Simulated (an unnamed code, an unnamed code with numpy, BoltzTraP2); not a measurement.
# Carriers in KLaSe2 (invented, started as CuAu-ordered zincblende), part 2 of 2

Aim: where do the bands of KLaSe2 (invented, started as CuAu-ordered zincblende) have their extrema, how heavy are electrons and holes, and what Seebeck coefficient follows?

unnamed code; DFT PBEsol, scalar-relativistic, plane waves, PAW.

So far. Step 2 (A first look on a coarse mesh): The cell starts stretched (-4.7 GPa), and the mesh shows a gap of 1.79 eV. Step 6 (Band mesh and path): On this path the gap is direct, 2.33 eV, with the valence top at Γ and the conduction bottom at Γ. The relaxed cell has a = 4.667, c = 7.676 Å (conventional setting).

### 9. Effective masses

Central differences along 13 directions give the curvature at each extremum. Two step lengths are used, which the caption names.

Contents of input.yaml:

```yaml
crystal:
  lattice:
    - [4.6666210657, 0.0, 0.0]
    - [0.0, 4.6666210657, 0.0]
    - [0.0, 0.0, 7.6763243236]
  atoms:
    - { symbol: K, position: [0.0, 0.0, 0.0] }
    - { symbol: La, position: [0.5, 0.5, 0.5] }
    - { symbol: Se, position: [0.0, 0.5, 0.2866820931] }
    - { symbol: Se, position: [0.5, 0.0, 0.7133179069] }
kpoints:
  mp_grid: { grid: [6, 6, 4] }
hamiltonian:
  xc: pbesol
scf:
  occupations: { method: gaussian, width: 0.01 }
  n_extra_bands: 10
output:
  eigenvalues: true
  eigenstates:
    kpoints:
      - [0.0, 0.0, 0.0]
      - [0.005941726, 0.0, 0.0]
      - [0.0, 0.005941726, 0.0]
      - [0.0, 0.0, 0.0097738]
      - [0.004201435, 0.004201435, 0.0]
      - [0.004201435, -0.004201435, 0.0]
      - [0.004201435, 0.0, 0.00691112]
      - [0.004201435, 0.0, -0.00691112]
      [... 204 more points cut here ...]
checkpoint:
  read: start.run
  write: ck
  compress: false
  write_wavefunctions: false
  write_every: 100000
```

Started as:

```console
dft run input.yaml --threads 2 --pin off --max-ram 5120MiB --backend cpu --events-out ev --progress --plain --runs-dir out
```

Elapsed: 12 s, on 2 threads of AMD EPYC 9R45, shared host; peak memory 0.89 GiB.

This step gave:

- gap: 2.332 eV
- least direct gap at the extrema: 2.332 eV

Principal masses from central differences at 0.008 and 0.03 1/Å; none where several bands meet, where no mass tensor could be fitted or where the gap at the point is too small for a parabola. Band extrema:

```tsv
band	point	k1	k2	k3	valleys in the zone	degeneracy	E - E_VBM (eV)	direct gap there (eV)	m1 (m_e)	m2 (m_e)	m3 (m_e)	DOS mass of one valley (m_e)	conductivity mass (m_e)	non-parabolicity (1/eV)
conduction	Γ	0	0	0	1	1	2.332	2.332	0.496	0.496	0.684	0.552	0.546	-
conduction	Γ-M 0.82	0.4099	0.4099	0	4	1	2.844	3.199	1.22	2.54	5.63	2.59	2.15	-
valence	Γ	0	0	0	1	2	0	2.332	-	-	-	-	-	-
valence	A	-0.5	-0.5	-0.5	1	2	-0.3794	3.25	-	-	-	-	-	-
```

Cartesian directions of the cell. Directional masses, by row:

```tsv
band	point	branch from the edge	offset from the edge (eV)	m along 100 (m_e)	m along 010 (m_e)	m along 001 (m_e)	m along 110 (m_e)	m along 101 (m_e)	m along 011 (m_e)	m along 111 (m_e)
conduction	Γ	1	0	0.496	0.496	0.685	0.496	0.575	0.575	0.546
conduction	Γ-M 0.82	1	0	1.65	1.65	5.68	2.54	2.55	2.55	3.1
conduction	Γ-M 0.82	2	0.0531	3.58	3.58	-	2.64	7.91	7.91	4.11
valence	Γ	1	0	2.54	2.54	8.17	2.38	3.87	3.87	3.11
valence	Γ	2	0	0.613	0.613	8.17	0.622	1.14	1.14	0.899
valence	A	1	0	5.45	5.45	47	1.48	9.79	9.79	2.19
valence	A	2	0	0.714	0.714	47	1.1	1.41	1.41	1.63
```

The band alignment (eV, zero at the valence-band maximum):

```tsv
	energy (eV)
conduction Γ	2.33
conduction Γ-M 0.82	2.84
conduction Γ-M 0.82	2.90
valence Γ	0.00
valence Γ	0.00
valence A	-0.38
valence A	-0.38
```

The refined gap is 2.332 eV, within a few meV of the value on the ground-state mesh. Spin–orbit coupling is left out, and with these heavy atoms it can move the edges and change the masses.

### 10. Transport from the interpolated bands

Boltzmann transport with one relaxation time: doping only moves the chemical potential, and τ drops out of the Seebeck and Hall coefficients.

This step: DFT PBEsol, scalar-relativistic, plane waves, PAW (unnamed code with numpy post-processing).

This step gave:

| Quantity | Value |
| --- | --- |
| hole density-of-states mass at 300 K | 4.8 m_e, all valleys |
| electron density-of-states mass at 300 K | 0.579 m_e, all valleys; rough where light |
| gap used | 2.332 eV |

Rigid bands, constant relaxation time; rows that the mesh does not resolve are left out; y agrees with x. Transport, by row, the first 40 of 48 rows:

```tsv
T (K)	doping (cm^-3, + holes)	mu - E_VBM (eV)	S x (uV/K)	S z (uV/K)	sigma/tau x (1/(Ω m s))	sigma/tau z (1/(Ω m s))	kappa_e/tau x (W/(m K s))	kappa_e/tau z (W/(m K s))	S² sigma/tau x (W/(m K² s))	S² sigma/tau z (W/(m K² s))	R_H, B along z (cm³/C)	Lorenz number (1e-8 V²/K²)	conductivity mass (m_e)	minority/majority carriers	mean S with tau ~ 1/DOS (uV/K)
300	-1.00e21	2.744	-19.3	5.1	2.12e19	1.20e19	1.54e14	7.88e13	7.94e9	3.13e8	-0.00631	2.38	1.55	2.10e-47	34.8
300	-3.00e20	2.569	-40	-37.4	1.09e19	7.80e18	7.57e13	5.27e13	1.75e10	1.09e10	-0.0209	2.29	0.855	6.00e-44	-5.3
300	-1.00e20	2.455	-78.5	-78	4.51e18	3.27e18	2.94e13	2.11e13	2.78e10	1.99e10	-0.0627	2.17	0.688	1.50e-41	-41.1
300	-3.00e19	2.38	-147.6	-147.7	1.48e18	1.08e18	8.81e12	6.36e12	3.23e10	2.35e10	-0.209	1.98	0.627	9.00e-40	-103.6
300	-1.00e19	2.337	-229.1	-229.3	5.08e17	3.69e17	2.86e12	2.07e12	2.67e10	1.94e10	-0.626	1.88	0.61	1.40e-38	-180.4
300	-3.00e18	2.301	-327.7	-327.8	1.54e17	1.12e17	8.48e11	6.15e11	1.65e10	1.20e10	-2.09	1.83	0.604	2.00e-37	-276.7
300	-1.00e18	2.271	-420.8	-420.9	5.15e16	3.74e16	2.81e11	2.04e11	9.12e9	6.62e9	-6.27	1.82	0.602	1.90e-36	-369.1
300	-1.00e17	2.211	-618.5	-618.6	5.16e15	3.74e15	2.81e10	2.04e10	1.97e9	1.43e9	-62.7	1.81	0.601	1.90e-34	-566.5
300	1.00e17	0.2037	885.3	839.8	1.74e15	1.24e14	8.03e9	5.46e8	1.36e9	87500000	90	1.54	2.35	1.90e-34	852.3
300	1.00e18	0.1441	686.9	641.4	1.74e16	1.24e15	8.03e10	5.46e9	8.20e9	5.10e8	9	1.54	2.35	1.90e-36	653.9
300	3.00e18	0.1157	592.3	546.8	5.21e16	3.72e15	2.41e11	1.64e10	1.83e10	1.11e9	3	1.54	2.35	2.10e-37	559.4
300	1.00e19	0.0843	488.6	443.4	1.74e17	1.23e16	8.04e11	5.47e10	4.15e10	2.42e9	0.9	1.54	2.35	1.90e-38	456
300	3.00e19	0.0552	394.3	349.5	5.21e17	3.64e16	2.42e12	1.64e11	8.10e10	4.45e9	0.3	1.55	2.35	2.10e-39	362.4
300	1.00e20	0.0217	291.6	248.6	1.73e18	1.16e17	8.12e12	5.52e11	1.47e11	7.16e9	0.0897	1.57	2.36	1.70e-40	262.1
300	3.00e20	-0.0134	199.6	163	5.14e18	3.07e17	2.50e13	1.69e12	2.05e11	8.16e9	0.0298	1.62	2.39	1.50e-41	175.4
300	1.00e21	-0.0688	104.9	96.2	1.64e19	7.78e17	8.97e13	5.85e12	1.80e11	7.21e9	0.00893	1.84	2.52	5.10e-43	88.1
600	-1.00e21	2.704	-46.2	-13.9	1.90e19	1.10e19	2.55e14	1.22e14	4.05e10	2.12e9	-0.00759	2.15	1.73	1.40e-23	40.2
600	-3.00e20	2.548	-81.2	-70.7	9.85e18	6.85e18	1.22e14	7.33e13	6.49e10	3.42e10	-0.0223	1.99	0.955	9.50e-22	-20.2
600	-1.00e20	2.43	-141.2	-136.8	4.05e18	2.91e18	4.62e13	3.03e13	8.09e10	5.44e10	-0.0649	1.86	0.768	2.80e-20	-84.3
600	-3.00e19	2.339	-228.7	-225.9	1.32e18	9.52e17	1.42e13	9.53e12	6.90e10	4.86e10	-0.214	1.76	0.706	5.30e-19	-171
600	-1.00e19	2.273	-318.1	-315.7	4.51e17	3.25e17	4.73e12	3.20e12	4.56e10	3.24e10	-0.642	1.72	0.689	5.70e-18	-259.6
600	-3.00e18	2.208	-419.9	-417.7	1.36e17	9.85e16	1.42e12	9.62e11	2.40e10	1.72e10	-2.14	1.71	0.683	6.80e-17	-361
600	-1.00e18	2.15	-514	-511.8	4.56e16	3.29e16	4.72e11	3.21e11	1.20e10	8.62e9	-6.41	1.7	0.682	6.20e-16	-455
600	-1.00e17	2.03	-712.2	-710	4.56e15	3.29e15	4.72e10	3.21e10	2.31e9	1.66e9	-64.1	1.7	0.681	6.30e-14	-653.1
600	1.00e17	0.4589	950.7	969.7	1.56e15	9.48e13	1.25e10	1.53e9	1.41e9	89100000	93.3	1.37	2.63	6.30e-14	923.2
600	1.00e18	0.3398	752.2	771.3	1.56e16	9.48e14	1.25e11	1.53e10	8.81e9	5.64e8	9.33	1.37	2.63	6.30e-16	724.8
600	3.00e18	0.2829	657.6	676.7	4.67e16	2.84e15	3.74e11	4.59e10	2.02e10	1.30e9	3.11	1.38	2.63	7.00e-17	630.1
600	1.00e19	0.2205	553.8	573.3	1.56e17	9.46e15	1.25e12	1.53e11	4.78e10	3.11e9	0.933	1.38	2.63	6.30e-18	526.4
600	3.00e19	0.1631	459.2	479.4	4.66e17	2.83e16	3.75e12	4.59e11	9.84e10	6.50e9	0.311	1.38	2.64	6.90e-19	431.9
600	1.00e20	0.099	355.7	378.4	1.55e18	9.34e16	1.25e13	1.53e12	1.96e11	1.34e10	0.0934	1.39	2.65	6.00e-20	328.6
600	3.00e20	0.0368	261.7	291.6	4.59e18	2.73e17	3.80e13	4.62e12	3.14e11	2.32e10	0.0313	1.42	2.68	6.00e-21	235.2
600	1.00e21	-0.0445	160.9	213.7	1.46e19	8.79e17	1.30e14	1.54e13	3.77e11	4.01e10	0.00956	1.53	2.82	3.70e-22	134.7
900	-1.00e21	2.643	-75.9	-43.6	1.55e19	9.11e18	2.61e14	1.20e14	8.94e10	1.73e10	-0.01	1.78	2.11	2.00e-15	16.3
900	-3.00e20	2.496	-126.9	-108.9	7.73e18	5.18e18	1.24e14	6.47e13	1.25e11	6.14e10	-0.0274	1.69	1.23	4.50e-14	-58.2
900	-1.00e20	2.377	-196.9	-184.7	3.19e18	2.21e18	4.86e13	2.71e13	1.24e11	7.55e10	-0.0758	1.61	0.985	6.20e-13	-140.1
900	-3.00e19	2.268	-290	-280	1.04e18	7.30e17	1.54e13	8.80e12	8.75e10	5.73e10	-0.245	1.56	0.902	8.60e-12	-222.6
900	-1.00e19	2.177	-381.4	-372	3.56e17	2.50e17	5.20e12	3.00e12	5.17e10	3.46e10	-0.73	1.55	0.879	8.30e-11	-314.2
900	-3.00e18	2.082	-484	-474.8	1.08e17	7.58e16	1.57e12	9.07e11	2.52e10	1.71e10	-2.43	1.54	0.871	9.40e-10	-416.8
900	-1.00e18	1.996	-578.3	-569.2	3.60e16	2.54e16	5.23e11	3.03e11	1.20e10	8.21e9	-7.27	1.54	0.869	8.50e-9	-511.1
900	-1.00e17	1.817	-776.6	-767.5	3.60e15	2.54e15	5.24e10	3.03e10	2.17e9	1.50e9	-72.7	1.54	0.868	8.60e-7	-709.4
```

Mean of the diagonal. Table of Seebeck coefficient by p-type doping:

```tsv
p-type doping (cm^-3)	300 K (μV/K)	600 K (μV/K)	900 K (μV/K)
1.0e17	870	957	1008
1.0e18	672	759	810
3.0e18	577	664	715
1.0e19	474	560	612
3.0e19	379	466	517
1.0e20	277	363	414
3.0e20	187	272	321
1.0e21	102	178	221
```

The density of states has structure finer than the step of the table below, so its rows give means over 0.2 eV, whole bins alone (the curve runs from -1.5 to 3.82 eV). Peaks (eV: height): -1.38: 14.8, 3.10: 24.6, 3.18: 93.0, 3.26: 65.5, 3.34: 61.2.

Density of states against energy, zero at the valence-band maximum; means over each step:

energy (eV), density of states (states/eV/cell) and a bar:
```
     -1.4       10.5 ########
     -1.2        8.3 ######
     -1.0       10.6 ########
     -0.8        6.6 #####
     -0.6        9.3 #######
     -0.4        7.0 #####
     -0.2        4.8 ####
      0.0        1.2 #
      0.2        0.0 
      0.4        0.0 
      0.6        0.0 
      0.8        0.0 
      1.0        0.0 
      1.2        0.0 
      1.4        0.0 
      1.6        0.0 
      1.8        0.0 
      2.0        0.0 
      2.2        0.0 
      2.4        0.1 
      2.6        0.5 
      2.8        3.1 ##
      3.0       13.6 ##########
      3.2       40.5 ##############################
      3.4       19.7 ###############
      3.6        4.5 ###
```

Settings: bands on 12×12×8 points, 924 star functions (5 a point), sums on 72×72×48; no shift of the gap.

The thermal density-of-states mass of electrons, 0.58 mₑ, agrees with 0.55 mₑ from the curvature and the valley count.

### 11. BoltzTraP2

A public code on the same bands checks the own sums.

This step: DFT PBEsol, scalar-relativistic, plane waves, PAW; rigid bands, constant relaxation time (BoltzTraP2 26.3.1).

Started as:

```console
btp2 -vv -n 2 interpolate -m 10 -e -0.2 -E 0.2 boltztrap.boltztrap
btp2 -vv -n 2 integrate interpolation.bt2 200:900:200
```

Wall time 2.9 s (2 threads); peak memory 0.89 GiB; 3.4 s of CPU time.

Resolved: 1.6 or more steps of the interpolation mesh to the thermal or Fermi wavevector, and some 400 points in the thermal shell; interpolated between the rows of .condtens and .halltens to the stated doping; y agrees with x. Transport, by row, the first 40 of 48 rows:

```tsv
T (K)	doping (cm^-3, + holes)	mu - E_VBM (eV)	S x (uV/K)	S z (uV/K)	sigma/tau x (1/(Ω m s))	sigma/tau z (1/(Ω m s))	kappa_e/tau x (W/(m K s))	kappa_e/tau z (W/(m K s))	R_H xyz, B along z (cm³/C)	resolved by the mesh
200	-1.00e21	2.75	-11.5	7.4	2.15e19	1.21e19	1.03e14	5.52e13	-0.00617	yes
200	-3.00e20	2.573	-29.1	-28.5	1.13e19	8.01e18	5.23e13	3.76e13	-0.0204	yes
200	-1.00e20	2.459	-52.6	-51.8	4.60e18	3.32e18	2.10e13	1.53e13	-0.0626	no
200	-3.00e19	2.388	-109.3	-108.1	1.50e18	1.13e18	6.47e12	4.65e12	-0.211	no
200	-1.00e19	2.352	-178.2	-181.5	5.32e17	3.90e17	2.08e12	1.49e12	-0.616	no
200	-1.00e18	2.304	-364.3	-371	5.57e16	3.98e16	2.00e11	1.40e11	-5.97	no
200	1.00e18	0.0856	645	589.8	1.78e16	1.63e15	5.92e10	4.00e9	9.08	yes
200	1.00e19	0.0455	447	391.9	1.78e17	1.61e16	5.94e11	4.00e10	0.907	yes
200	3.00e19	0.0258	353.2	298.2	5.34e17	4.72e16	1.79e12	1.20e11	0.302	yes
200	1.00e20	0.0022	252.1	198.1	1.78e18	1.45e17	6.00e12	3.98e11	0.0899	yes
200	3.00e20	-0.0244	163.1	114.5	5.31e18	3.55e17	1.85e13	1.18e12	0.0296	yes
200	1.00e21	-0.0725	76.3	59.6	1.69e19	7.71e17	6.81e13	3.68e12	0.00884	yes
400	-1.00e21	2.734	-28.1	0.5	2.06e19	1.17e19	2.00e14	9.86e13	-0.00663	yes
400	-3.00e20	2.565	-53.8	-49.9	1.07e19	7.61e18	9.49e13	6.34e13	-0.021	yes
400	-1.00e20	2.449	-101.7	-99.4	4.38e18	3.17e18	3.63e13	2.59e13	-0.0631	yes
400	-3.00e19	2.37	-179.6	-177.7	1.43e18	1.05e18	1.09e13	7.84e12	-0.21	no
400	-1.00e19	2.32	-264.4	-263.8	4.92e17	3.62e17	3.63e12	2.58e12	-0.627	yes
400	-1.00e18	2.235	-457.9	-458.2	5.01e16	3.67e16	3.60e11	2.55e11	-6.24	yes
400	1.00e18	0.2067	714.6	685	1.69e16	1.06e15	9.78e10	8.14e9	9.02	yes
400	1.00e19	0.127	516.3	487.1	1.69e17	1.06e16	9.81e11	8.20e10	0.902	yes
400	3.00e19	0.0886	421.8	393.3	5.06e17	3.14e16	2.95e12	2.47e11	0.301	yes
400	1.00e20	0.0449	318.5	292.7	1.68e18	1.02e17	9.91e12	8.30e11	0.0901	yes
400	3.00e20	8.00e-4	225.3	207.3	4.99e18	2.81e17	3.03e13	2.55e12	0.03	yes
400	1.00e21	-0.0629	127.1	138.4	1.59e19	7.92e17	1.07e14	9.04e12	0.0091	yes
600	-1.00e21	2.704	-46	-13.6	1.90e19	1.09e19	2.56e14	1.23e14	-0.00761	yes
600	-3.00e20	2.548	-81.2	-71.1	9.88e18	6.86e18	1.22e14	7.30e13	-0.0222	yes
600	-1.00e20	2.431	-141.7	-136.6	4.05e18	2.91e18	4.62e13	3.05e13	-0.0649	yes
600	-3.00e19	2.34	-229	-225.1	1.32e18	9.57e17	1.42e13	9.60e12	-0.214	yes
600	-1.00e19	2.274	-318.1	-314.9	4.51e17	3.28e17	4.75e12	3.22e12	-0.641	yes
600	-1.00e18	2.15	-513.9	-511	4.57e16	3.32e16	4.75e11	3.22e11	-6.39	yes
600	1.00e18	0.3398	752	771	1.56e16	9.48e14	1.24e11	1.53e10	9.33	yes
600	1.00e19	0.2206	553.7	573	1.56e17	9.47e15	1.25e12	1.53e11	0.933	yes
600	3.00e19	0.1632	459.1	479.2	4.67e17	2.83e16	3.75e12	4.60e11	0.311	yes
600	1.00e20	0.0991	355.5	378.2	1.55e18	9.34e16	1.25e13	1.54e12	0.0935	yes
600	3.00e20	0.0369	261.5	291.6	4.59e18	2.73e17	3.80e13	4.63e12	0.0313	yes
600	1.00e21	-0.0444	160.7	213.8	1.46e19	8.78e17	1.30e14	1.54e13	0.00957	yes
800	-1.00e21	2.665	-65.2	-32.6	1.68e19	9.79e18	2.67e14	1.25e14	-0.00909	yes
800	-3.00e20	2.517	-111.1	-95.3	8.54e18	5.78e18	1.28e14	6.96e13	-0.0251	yes
800	-1.00e20	2.399	-178.5	-168.5	3.52e18	2.48e18	4.97e13	2.94e13	-0.0705	yes
800	-3.00e19	2.296	-270.1	-262.1	1.15e18	8.20e17	1.56e13	9.50e12	-0.23	yes
```

Where its mesh resolves the carriers it lies within 1 µV/K of the own sums, in the mean over directions.

### 12. Results

```yaml
gap: 2.332 eV, direct
valence_band_maximum: Γ
conduction_band_minimum: Γ
electron_masses_m: 0.496, 0.496, 0.684
hole_masses_along_100_from_the_top_branch_down_m: 2.54, 0.613
hole_masses_along_001_from_the_top_branch_down_m: 8.17, 8.17
seebeck_coefficient_at_300_k_n_type_1e19_cm_minus3_x_y_z: -229, -229, -229 µV/K
seebeck_coefficient_at_300_k_p_type_1e19_cm_minus3_x_y_z: 489, 489, 443 µV/K
```

What this shows: KLaSe2 (invented, started as CuAu-ordered zincblende) has a direct gap of 2.33 eV at this level, from Γ to Γ, with conductivity masses of 0.55 mₑ (from the curvature) for electrons and 2.4 mₑ (thermal average) for holes. The valence top is 2-fold degenerate, so holes have several branches whose masses depend on direction. At 1e20 cm⁻³ and 300 K the power factor over τ is larger for holes, by a factor of 4.0; equal relaxation times are assumed, which favours heavy bands. BoltzTraP2 and the finer own interpolation differ by 0 µV/K in the median over 12 shared points, 0 at most. Between 1e17 and 1e18 cm⁻³ the Seebeck coefficient of holes falls by 198 µV/K, the (k/e) ln 10 = 198 µV/K a decade of a non-degenerate gas. At 300 K and 1e18 cm⁻³ the holes give a Lorenz number of 1.54e-8 V²/K², against 1.86e-8 for one parabolic band: bands that are flat along one direction or narrow against kT pull it down (1.49e-8 in two dimensions). Semilocal functionals usually give gaps that are too small, and light masses that are too light along with them. Spin–orbit coupling is left out, which can shift and split bands of the heavier elements. The structure was built on a prototype and is not known to exist; its stability against other structures was not tested.

[Launcher and loader lines and one remark on files are left out of these logs.]

[Logs are printed without paths, hosts, clocks, repeated set-up lines and the standing remarks that a program may print on its own settings, such as how far it seeks lower states.]

[Hosts, paths, dates, database ids (printed as entryN), source tags and the programs' standing remarks are cut or masked in the printed files.]
